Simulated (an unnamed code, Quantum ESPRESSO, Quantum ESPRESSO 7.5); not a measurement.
**1T-HgF2, 1 layer: response to a perpendicular field**

Wanted: polarisability and gap of 1T-HgF2, 1 layer against a perpendicular field.

Calculated with Quantum ESPRESSO 7.5; plane-wave DFT, PBE, GBRV ultrasoft pseudopotentials (geometry and cross-check by the unnamed code with PAW datasets; geometry under PBE).

**1. Starting point**

The cell holds 3 atoms: 2 F and 1 Hg. Cell: a = 2.568 Å, b = 2.568 Å, c = 19.193 Å, α = 90.0°, β = 90.0°, γ = 120.0°. It derives from HgF2. Vacuum lies along c.

This sheet is a model structure: its symmetry is held, and its stability is not tested here.

**2. Geometry from the unnamed code**

A relaxation in the unnamed code fixes the structure of this slab for the runs on it.

The input, input.yaml:

```yaml
crystal:
  lattice:
    - [2.568164, 0.0, 0.0]
    - [-1.284082, 2.2240952651, 0.0]
    - [0.0, 0.0, 19.1925758578]
  atoms:
    - { symbol: F, position: [0.6666666667, 0.3333333333, 0.4428795834] }
    - { symbol: Hg, position: [0.0, 0.0, 0.5] }
    - { symbol: F, position: [0.3333333333, 0.6666666667, 0.5571204166] }
kpoints:
  mp_grid: { grid: [12, 12, 1] }
hamiltonian:
  xc: pbe
scf:
  occupations: { method: fermi_dirac, width: 0.05 }
  convergence: { dr2_threshold: 1.0e-08 }
efield:
  axis: 3
  dipole_correction: true
  ramp_position: 0.97
  ramp_width: 0.04
relax:
  f_tol: 0.01
  cell: { fix: [c, alpha, beta] }
output:
  write_potential: true
  write_density: true
  volumetric_format: npy
```

Launch:

```sh
$ dft run input.yaml --threads 4 --pin off --max-ram 8192MiB --backend cpu --events-out ev --progress --plain --runs-dir out
```

Numbers of over 12 decimals in the logs are rounded to 6 here.

What it wrote:

```text
Warning: relax.cell: scf.convergence.dr2_threshold = 1e-8 eV is looser than the 3e-10 eV advised for a relaxation that steers and ends on the stress (1e-10 eV for each atom of the cell: 3). What an SCF threshold leaves in a stress goes as its square root, and in the free energy as the threshold itself, and one threshold admits the most on a small cell: [figures from the program's tests cut] Set scf.convergence.dr2_threshold to 3e-10 eV or tighter. The threshold is an SCF's pass mark: one that does not reach it within its budget of iterations ends unconverged, or closes short of it on a stop that the run arms, and scf.convergence.dr2_threshold's page says what that costs each kind of run
Engine: dft, aarch64-unknown-linux-gnu
Pseudopotentials: kind: paw
Pseudopotential: F, paw, valence charge 7, recommended cutoff 420 eV (normal), F.paw
Pseudopotential: Hg, paw, valence charge 20, recommended cutoff 420 eV (normal), Hg.paw
Functional definition: PBE
  parameter kappa = 0.804
  parameter beta = 0.066725
  exchange = pbe_x(kappa = kappa, mu = beta*pi^2/3)
  correlation = pbe_c(beta = beta)
Crystal: 3 atoms, lattice volume = 109.625 Å³
Basis set: ecut = 420 eV, 2183 PW (Γ), exchange–correlation on 36×36×270 points (8 copies of the dense FFT grid, shifted against one another)
Bands: 21, of which v1, the nominal top of the filled ones, is band 17 counted from 1 (16 counted from 0)
Symmetry: 6 space group operations
k-points: 19 of 144 (time reversal used)
Non-local potential: F, projectors of the file, l = 0: 2, l = 1: 2, l = 2: 1
Non-local potential: Hg, projectors of the file, l = 0: 3, l = 1: 2, l = 2: 2, l = 3: 1
PAW form: soft (Blöchl's): semilocal exchange-correlation on the pseudo side does not see the compensation charge
PAW one-centre angular grid: F, 110 points (default); XC on 64 Gauss nodes
PAW one-centre angular grid: Hg, 590 points (default); XC on 64 Gauss nodes
Initial density: superposition of atomic densities (neutral atoms: chi_scale 0, normalization atom), corrected by the library's trained network
Initial wavefunctions: pseudopotential atomic-orbital guess
Functional: x = pbe(κ = 0.804, μ = 0.219515), c = pbe(β = 0.066725)
SCF iter   1: F=—  HF=-15413.643670 eV  |F-HF|=—  |Δ(HF+E_count)|=         —  Δρ=1.53e-2  dr2=1.34e-1  ethr=1.77e-3  p=0.000 e·Å  D=2.77e-4 V/Å  ΔV_dip=-0.01 eV  dr2_dipole=2.63e-8  V_vac-E_F(+/−)=4.95/4.96 eV  ⟨swp⟩=9.3  Hψ=2688  notcnv=0
efield: sawtooth ramp at fractional position 0.9700 (set: `efield.ramp_position`, or a place that a band, a saddle search or an elastic batch's reference lends), width 0.0400; the density the first Hamiltonian is built on has a dipole p = 0.000 e·Å; the dipole correction subtracts the counter field D = 2.77e-4 V/Å, which shifts the + side's vacuum level by -0.01 eV against the − side's; the planar-averaged density in the ramp window peaks in size at 2.9e-5 e/Å³
preconditioner: auto → none  [insulator: Δε(μ)=1.568 eV  Ē_g=18.602 eV  σ=0.050 eV  W_gap=1.00  n_scr=12 (ndim 8)  ℏωp=18.1 eV  f_vac=0.754  D(μ)=0.00/eV (n_scr^D=0)  ε∞_Penn≈1.9]
SCF iter   2: F=—  HF=-15413.609886 eV  |F-HF|=—  |Δ(HF+E_count)|=   3.38e-2  Δρ=5.37e-3  dr2=6.17e-3  ethr=3.95e-4  p=0.000 e·Å  D=1.29e-4 V/Å  ΔV_dip=-0.00 eV  dr2_dipole=1.24e-8  V_vac-E_F(+/−)=4.22/4.22 eV  ⟨swp⟩=4.2  Hψ=1182  notcnv=0
SCF iter   3: F=—  HF=-15413.612022 eV  |F-HF|=—  |Δ(HF+E_count)|=   2.14e-3  Δρ=2.32e-3  dr2=1.16e-3  ethr=1.82e-5  p=0.000 e·Å  D=2.03e-5 V/Å  ΔV_dip=-0.00 eV  dr2_dipole=4.63e-9  V_vac-E_F(+/−)=4.28/4.28 eV  ⟨swp⟩=3.2  Hψ=760  notcnv=0
SCF iter   4: F=—  HF=-15413.612611 eV  |F-HF|=—  |Δ(HF+E_count)|=   5.89e-4  Δρ=5.80e-4  dr2=2.67e-4  ethr=3.40e-6  p=0.000 e·Å  D=1.54e-4 V/Å  ΔV_dip=-0.00 eV  dr2_dipole=1.27e-7  V_vac-E_F(+/−)=4.28/4.28 eV  ⟨swp⟩=3.4  Hψ=995  notcnv=0
SCF iter   5: F=—  HF=-15413.612529 eV  |F-HF|=—  |Δ(HF+E_count)|=   8.24e-5  Δρ=1.04e-4  dr2=4.12e-6  ethr=7.86e-7  p=-0.000 e·Å  D=-7.08e-5 V/Å  ΔV_dip=0.00 eV  dr2_dipole=4.37e-8  V_vac-E_F(+/−)=4.27/4.27 eV  ⟨swp⟩=2.7  Hψ=825  notcnv=0
SCF iter   6: F=—  HF=-15413.612597 eV  |F-HF|=—  |Δ(HF+E_count)|=   6.80e-5  Δρ=4.63e-5  dr2=5.02e-6  ethr=1.21e-8  p=0.000 e·Å  D=3.29e-4 V/Å  ΔV_dip=-0.01 eV  dr2_dipole=6.54e-7  V_vac-E_F(+/−)=4.27/4.27 eV  ⟨swp⟩=3.1  Hψ=938  notcnv=0
SCF iter   7: F=—  HF=-15413.612596 eV  |F-HF|=—  |Δ(HF+E_count)|=   1.08e-6  Δρ=1.77e-5  dr2=6.23e-7  ethr=1.21e-8  p=-0.000 e·Å  D=-9.38e-5 V/Å  ΔV_dip=0.00 eV  dr2_dipole=7.08e-8  V_vac-E_F(+/−)=4.27/4.27 eV  ⟨swp⟩=2.8  Hψ=747  notcnv=0
SCF iter   8: F=—  HF=-15413.612596 eV  |F-HF|=—  |Δ(HF+E_count)|=   1.63e-7  Δρ=4.66e-6  dr2=1.46e-8  ethr=1.83e-9  p=0.000 e·Å  D=2.32e-6 V/Å  ΔV_dip=-0.00 eV  dr2_dipole=4.77e-10  V_vac-E_F(+/−)=4.27/4.27 eV  ⟨swp⟩=2.9  Hψ=654  notcnv=0
SCF iter   9: F=-15413.612596 eV  HF=-15413.612596 eV  |F-HF|=1.27e-10  |Δ(HF+E_count)|=   1.28e-9  Δρ=9.35e-7  dr2=5.17e-10  ethr=2.94e-11  p=0.000 e·Å  D=9.92e-6 V/Å  ΔV_dip=-0.00 eV  dr2_dipole=2.05e-11  V_vac-E_F(+/−)=4.27/4.27 eV  ⟨swp⟩=11.5  Hψ=3227  notcnv=0
SCF 1 converged in 9 iterations: F = -15413.612596 eV  dr2 = 5.17e-10
  greatest PAW one-centre occupation: 1.003 electrons in one spin orbital (limit 2), on the Hg atom at site 1 (counted from 0), in its partial waves of l = 1
relax step   1: F+E_penalty+E_count = -15413.61259556 eV  Δ(F+E_penalty+E_count) = +0.000e0 eV  max|allowed force component| = 2.048e1 eV/Å  Δτ_max = 0.0000 Å  P = +76.669 GPa  Ω = 109.625 Å³  fix = [c, alpha, beta]  reactions: c +65.631 GPa  (9 SCF iters, accepted)
Crystal: 3 atoms, lattice volume = 118.142 Å³
Basis set: ecut = 420 eV, 2363 PW (Γ), exchange–correlation on 36×36×270 points (8 copies of the dense FFT grid, shifted against one another)
Initial density: handed on by an earlier stage of this run
Initial wavefunctions: those handed on with the density
iter 1 solved again at ethr=1.86e-3 eV; its pass at ethr=3.10e-3 eV (dr2=6.34e-1 eV) is discarded
SCF iter   1: F=—  HF=-15422.523368 eV  |F-HF|=—  |Δ(HF+E_count)|=         —  Δρ=2.71e-2  dr2=6.33e-1  ethr=1.86e-3  p=0.000 e·Å  D=9.72e-6 V/Å  ΔV_dip=-0.00 eV  dr2_dipole=2.81e-11  V_vac-E_F(+/−)=5.40/5.40 eV  ⟨swp⟩=1.0  Hψ=2730  notcnv=0
[...]
relax step  21: F+E_penalty+E_count = -15428.65811831 eV  Δ(F+E_penalty+E_count) = +8.640e-4 eV  max|allowed force component| = 6.037e-4 eV/Å  Δτ_max = 0.0125 Å  P = +0.006 GPa  Ω = 226.075 Å³  energy of the carried Pulay correction = -4.264e-3 eV  fix = [c, alpha, beta]  reactions: c +0.006 GPa  (6 SCF iters, accepted)
iter 1 solved again at ethr=9.38e-7 eV; its pass at ethr=3.10e-3 eV (dr2=3.19e-4 eV) is discarded
SCF iter   1: F=—  HF=-15428.660143 eV  |F-HF|=—  |Δ(HF+E_count)|=         —  Δρ=1.81e-4  dr2=6.44e-6  ethr=9.38e-7  p=0.000 e·Å  D=3.86e-6 V/Å  ΔV_dip=-0.00 eV  dr2_dipole=4.91e-11  V_vac-E_F(+/−)=7.18/7.18 eV  ⟨swp⟩=3.6  Hψ=3077  notcnv=0
efield: sawtooth ramp at fractional position 0.9700 (set: `efield.ramp_position`, or a place that a band, a saddle search or an elastic batch's reference lends), width 0.0400; the density the first Hamiltonian is built on has a dipole p = 0.000 e·Å; the dipole correction subtracts the counter field D = 3.86e-6 V/Å, which shifts the + side's vacuum level by -0.00 eV against the − side's; the planar-averaged density in the ramp window peaks in size at 4.3e-6 e/Å³
preconditioner: auto → Resta (q_TF=auto, 1.990 Å⁻¹)  ε∞=1.9  [insulator: Δε(μ)=1.849 eV  Ē_g=13.167 eV  σ=0.050 eV  W_gap=1.00  n_scr=18 (ndim 8)  ℏωp=12.6 eV  f_vac=0.774  D(μ)=0.00/eV (n_scr^D=0)  ε∞_Penn≈1.9  vacuum switching on, ρ_ref=1.3e-2 e/Å³]
SCF iter   2: F=—  HF=-15428.661751 eV  |F-HF|=—  |Δ(HF+E_count)|=   1.61e-3  Δρ=8.49e-5  dr2=2.46e-6  ethr=1.89e-8  p=0.000 e·Å  D=6.26e-6 V/Å  ΔV_dip=-0.00 eV  dr2_dipole=4.87e-11  V_vac-E_F(+/−)=7.18/7.18 eV  ⟨swp⟩=2.0  Hψ=718  notcnv=0
SCF iter   3: F=—  HF=-15428.662321 eV  |F-HF|=—  |Δ(HF+E_count)|=   5.70e-4  Δρ=4.28e-5  dr2=4.04e-7  ethr=7.24e-9  p=0.000 e·Å  D=3.68e-6 V/Å  ΔV_dip=-0.00 eV  dr2_dipole=5.06e-11  V_vac-E_F(+/−)=7.18/7.18 eV  ⟨swp⟩=2.3  Hψ=597  notcnv=0
SCF iter   4: F=—  HF=-15428.662604 eV  |F-HF|=—  |Δ(HF+E_count)|=   2.83e-4  Δρ=2.77e-6  dr2=6.61e-9  ethr=2.94e-11  p=0.000 e·Å  D=6.28e-6 V/Å  ΔV_dip=-0.00 eV  dr2_dipole=6.21e-11  V_vac-E_F(+/−)=7.18/7.18 eV  ⟨swp⟩=11.8  Hψ=3273  notcnv=0
SCF iter   5: F=—  HF=-15428.662607 eV  |F-HF|=—  |Δ(HF+E_count)|=   2.76e-6  Δρ=2.44e-6  dr2=1.13e-8  ethr=1.94e-11  p=0.000 e·Å  D=1.50e-6 V/Å  ΔV_dip=-0.00 eV  dr2_dipole=3.74e-10  V_vac-E_F(+/−)=7.18/7.18 eV  ⟨swp⟩=2.2  Hψ=650  notcnv=0
iter 6 met the thresholds in force, and the SCF goes on: an eigenvalue changes by 9.33 meV, over its tolerance of 3.16 meV (output.eigenvalues, Limitations)
SCF iter   6: F=-15428.662607 eV  HF=-15428.662607 eV  |F-HF|=7.80e-8  |Δ(HF+E_count)|=   1.53e-7  Δρ=2.98e-7  dr2=1.56e-10  ethr=1.94e-11  p=0.000 e·Å  D=5.24e-6 V/Å  ΔV_dip=-0.00 eV  dr2_dipole=3.67e-12  V_vac-E_F(+/−)=7.18/7.18 eV  ⟨swp⟩=7.9  Hψ=2569  notcnv=0
iter 7 met the thresholds in force, and the SCF goes on: an eigenvalue changes by 5.12 meV, over its tolerance of 3.16 meV (output.eigenvalues, Limitations)
SCF iter   7: F=-15428.662607 eV  HF=-15428.662607 eV  |F-HF|=2.20e-8  |Δ(HF+E_count)|=   5.62e-8  Δρ=6.87e-8  dr2=6.64e-12  ethr=1.00e-12  p=0.000 e·Å  D=4.92e-6 V/Å  ΔV_dip=-0.00 eV  dr2_dipole=3.43e-15  V_vac-E_F(+/−)=7.18/7.18 eV  ⟨swp⟩=6.6  Hψ=2156  notcnv=0
Mixer restart at iter 7: flushing history
SCF iter   8: F=-15428.662607 eV  HF=-15428.662607 eV  |F-HF|=0.00e0  |Δ(HF+E_count)|=   2.20e-8  Δρ=4.00e-8  dr2=3.32e-12  ethr=1.00e-12  p=0.000 e·Å  D=4.85e-6 V/Å  ΔV_dip=-0.00 eV  dr2_dipole=1.30e-13  V_vac-E_F(+/−)=7.18/7.18 eV  ⟨swp⟩=5.8  Hψ=1970  notcnv=0
SCF 22 converged in 8 iterations: F = -15428.662607 eV  dr2 = 3.32e-12
relax step  22: F+E_penalty+E_count = -15428.66260742 eV  Δ(F+E_penalty+E_count) = -4.489e-3 eV  max|allowed force component| = 1.702e-4 eV/Å  Δτ_max = 0.0000 Å  P = +0.015 GPa  Ω = 226.075 Å³  fix = [c, alpha, beta]  reactions: c -0.001 GPa  stress off target by 2.25e-2 GPa on what of the cell is left free  SCF on the basis re-selected at this cell (its energy is not comparable with the rows above)  (8 SCF iters)
basis re-selected at this cell: Δ(F+E_penalty+E_count) = -4.489e-3 eV, ΔP = +0.009 GPa vs the last step (what re-selecting the basis moved, of the pressure what is left beyond the Pulay correction that the steps carried, after the strain that the cell walked since its last selection, with what the two solves' SCF thresholds leave and, on support functions, any second-order correction that the steps lacked; it is no m [...]
WARN: The output density's exchange-correlation potential varies sharply where the density is thin. Do not read a vacuum level from v_tot or v_xc, or from such a field of the output density. On a cell that repeats whose density bears no net charge and no dipole along the vacuum's axis use v_es (v_loc + v_h of the components); under efield.dipole_correction with no amplitude use v_es + v_field, which holds any externa [...]
SCF converged after 8 iterations
an eigenvalue changed by more than its tolerance at an iteration that met the thresholds in force, so the SCF went on 2 times, its first undamped step at iteration 7: the last check found none over its tolerance
Free energy (F): -15428.662607 eV
Harris-Foulkes:  -15428.662607 eV  (|F-HF|=0.00e0)
Internal energy: -15428.662607 eV  (E = F + TS)
E sigma→0 (E₀):  -15428.662607 eV
Fermi energy:    -4.307229 eV
Dipole field:    D = 0.000005 V/Å  (p = 0.000007 e·Å, saw-weighted, corrected)
Work function:   Φ+ = 7.1814 eV   Φ− = 7.1815 eV
Levels:          The Fermi level and band energies are counted from a zero that moves with the ramp; work functions are not
--- Per-component energies (eV) ---
  E_band       = -906.275027
  E_kinetic    = 1010.903541
  E_local      = -24795.146670  (includes V_loc(G=0)·N_el)
  E_nonlocal   = 223.963647
  E_hartree    = 11843.731716
  E_xc         = -376.359698
  E_vxc        = -461.923340  (∫ρ·V_xc dr)
  E_paw        = -10345.247004  (= ΣΔE_a)
  E_vpaw       = -571.540890  (= ΣTr[D̂ρ^β])
  E_aug_tail   = 0.005292  (compensation charges beyond the density's cutoff)
  E_efield     = 0.000000  (sawtooth field / dipole correction)
  E_vefield    = -0.000035  (∫n·V_field dr)
  E_ewald      = 7009.486568
  E_smearing   = -0.000000  (= −TS)
  E_closure    = 0.000000  (closes the sum)
  Σ components = -15428.662607   (vs F -15428.662607, Δ=0.00e0)
--- Forces (eV/Å), atoms counted from 1 ---
  atom   1  F     -0.00000000     0.00000000     0.00016482
  atom   2  Hg     0.00000000    -0.00000000     0.00000597
  atom   3  F      0.00000000    -0.00000000    -0.00016998
  max |Σ_I F_I| component: 8.08e-7 eV/Å
--- Stress (GPa, compression-positive) ---
        0.022475       0.000000       0.000000
        0.000000       0.022475      -0.000000
        0.000000      -0.000000      -0.000899
  P = ⅓ Tr σ = 0.0147 GPa (0.147 kbar)
--- Band table (eV; the first three rows and the last of 19) ---
  k-point 0: bands = [... 13 lower, -7.1602, -6.7901, -5.2860, -5.2860, -3.4370, 1.1516, 2.6575, 3.2843]
  k-point 1: bands = [... 13 lower, -6.9431, -6.7573, -5.3883, -5.3127, -3.2690, 1.2815, 2.7508, 3.3933]
  k-point 2: bands = [... 13 lower, -6.8668, -6.6844, -5.6492, -5.3745, -2.8102, 1.6423, 3.0253, 3.7147]
  k-point 18: bands = [... 13 lower, -7.2304, -7.2304, -5.9020, -5.9020, -0.4447, 4.3778, 4.6795, 4.6795]
--- Relaxed structure (18 steps of the walk, 18 accepted, 4 SCFs on fresh bases) ---
  F+E_penalty+E_count = -15428.66260742 eV   max|allowed force component| = 1.702e-4 eV/Å   (the final SCF, on the basis selected at the relaxed cell)
  cell:  # Å, volume = 226.0753 Å³
    - [3.688032, 0, 0]
    - [-1.844016, 3.193929, 0]
    - [0, 0, 19.1925758578]
  atoms:
    - { symbol: F, position: [0.666667, 0.333333, 0.447919] }
    - { symbol: Hg, position: [0, 0, 0.500000] }
    - { symbol: F, position: [0.333333, 0.666667, 0.552081] }
```

Wall time 36 s (4 threads of Arm Neoverse V1, shared host); peak memory 0.51 GiB.

Relaxation path:

```
step  energy less that of the first step (eV)  largest force component (eV/Å)  pressure (GPa)  volume (Å³)
   1                                   0.0000                         20.4821           76.67       109.62
   2                                  -8.6540                          9.2328           35.85       118.14
   3                                 -12.0370                          3.7121           15.48       129.41
   4                                 -13.1391                          1.4082            5.61       141.43
   5                                 -13.3721                          0.3942            0.20       151.18
   6                                 -13.3890                          0.0896           -0.34       150.36
   7                                 -13.3899                          0.0081           -0.58       150.33
   8                                 -13.3900                          0.0001           -0.53       150.22
  9*                                 -13.9116                          0.0218            3.60       150.22
  10                                 -14.2623                          0.0148            2.55       163.33
  11                                 -14.4864                          0.1594            1.09       176.76
  12                                 -14.5738                          0.1195           -0.22       190.59
  13                                 -14.5738                          0.0001           -0.21       192.79
 14*                                 -14.8366                          0.0115            1.39       192.79
  15                                 -14.9574                          0.1841            0.35       207.60
  16                                 -14.9816                          0.0431           -0.21       222.61
  17                                 -14.9866                          0.0120           -0.02       220.56
  18                                 -14.9862                          0.0017           -0.01       220.81
 19*                                 -15.0442                          0.0059            0.23       220.81
  20                                 -15.0464                          0.0018            0.08       224.11
  21                                 -15.0455                          0.0006            0.01       226.08
 22*                                 -15.0500                          0.0002            0.01       226.08
```

Relaxation steps marked * repeat the geometry before them on a plane-wave basis chosen anew for their cell, so energy and pressure can jump there.

Forces are held to the 6 operations that the run works with; a distortion that breaks them can't arise in this run.

```
cell as run  before  after   change
      a (Å)   2.568  3.688  +43.6 %
      b (Å)   2.568  3.688  +43.6 %
```

The atoms that moved most (Å, along periodic axes as changes of fractional coordinates times the final cell, across vacuum about the mean position):

```
atom     dx     dy      dz  length
  F1  0.000  0.000   0.097   0.097
  F3  0.000  0.000  -0.097   0.097
```

The relaxed structure:

```xyz
3
Lattice="3.6880 0.0000 0.0000 -1.8440 3.1939 0.0000 0.0000 0.0000 19.1926" Properties=species:S:1:pos:R:3
F     1.8440    1.0646    8.5967
Hg    0.0000    0.0000    9.5963
F     0.0000    2.1293   10.5959
```

Read from the output:

```
free energy                                                      : -15428.6626 eV
Fermi energy                                                     : -4.307 eV
gap by band count                                                : 1.849 eV
symmetry operations                                              : 6
dipole along the normal                                          : 6.63e-6 e·Å
vacuum level at the upper face over a Fermi level inside the gap : 7.181 eV
vacuum level at the lower face over a Fermi level inside the gap : 7.182 eV
```

[end of part 1 of 6]

[Logs are printed without paths, hosts, clocks, repeated set-up lines and the standing remarks that a program may print on its own settings, such as how far it seeks lower states.]

[Hosts, paths, dates, database ids (printed as entryN), source tags and the programs' standing remarks are cut or masked in the printed files.]

[Maps of the electrostatic potential energy from the unnamed code leave out the sawtooth potential of an applied field or a dipole correction, so their vacuum need not be flat; planar profiles and work functions include it.]
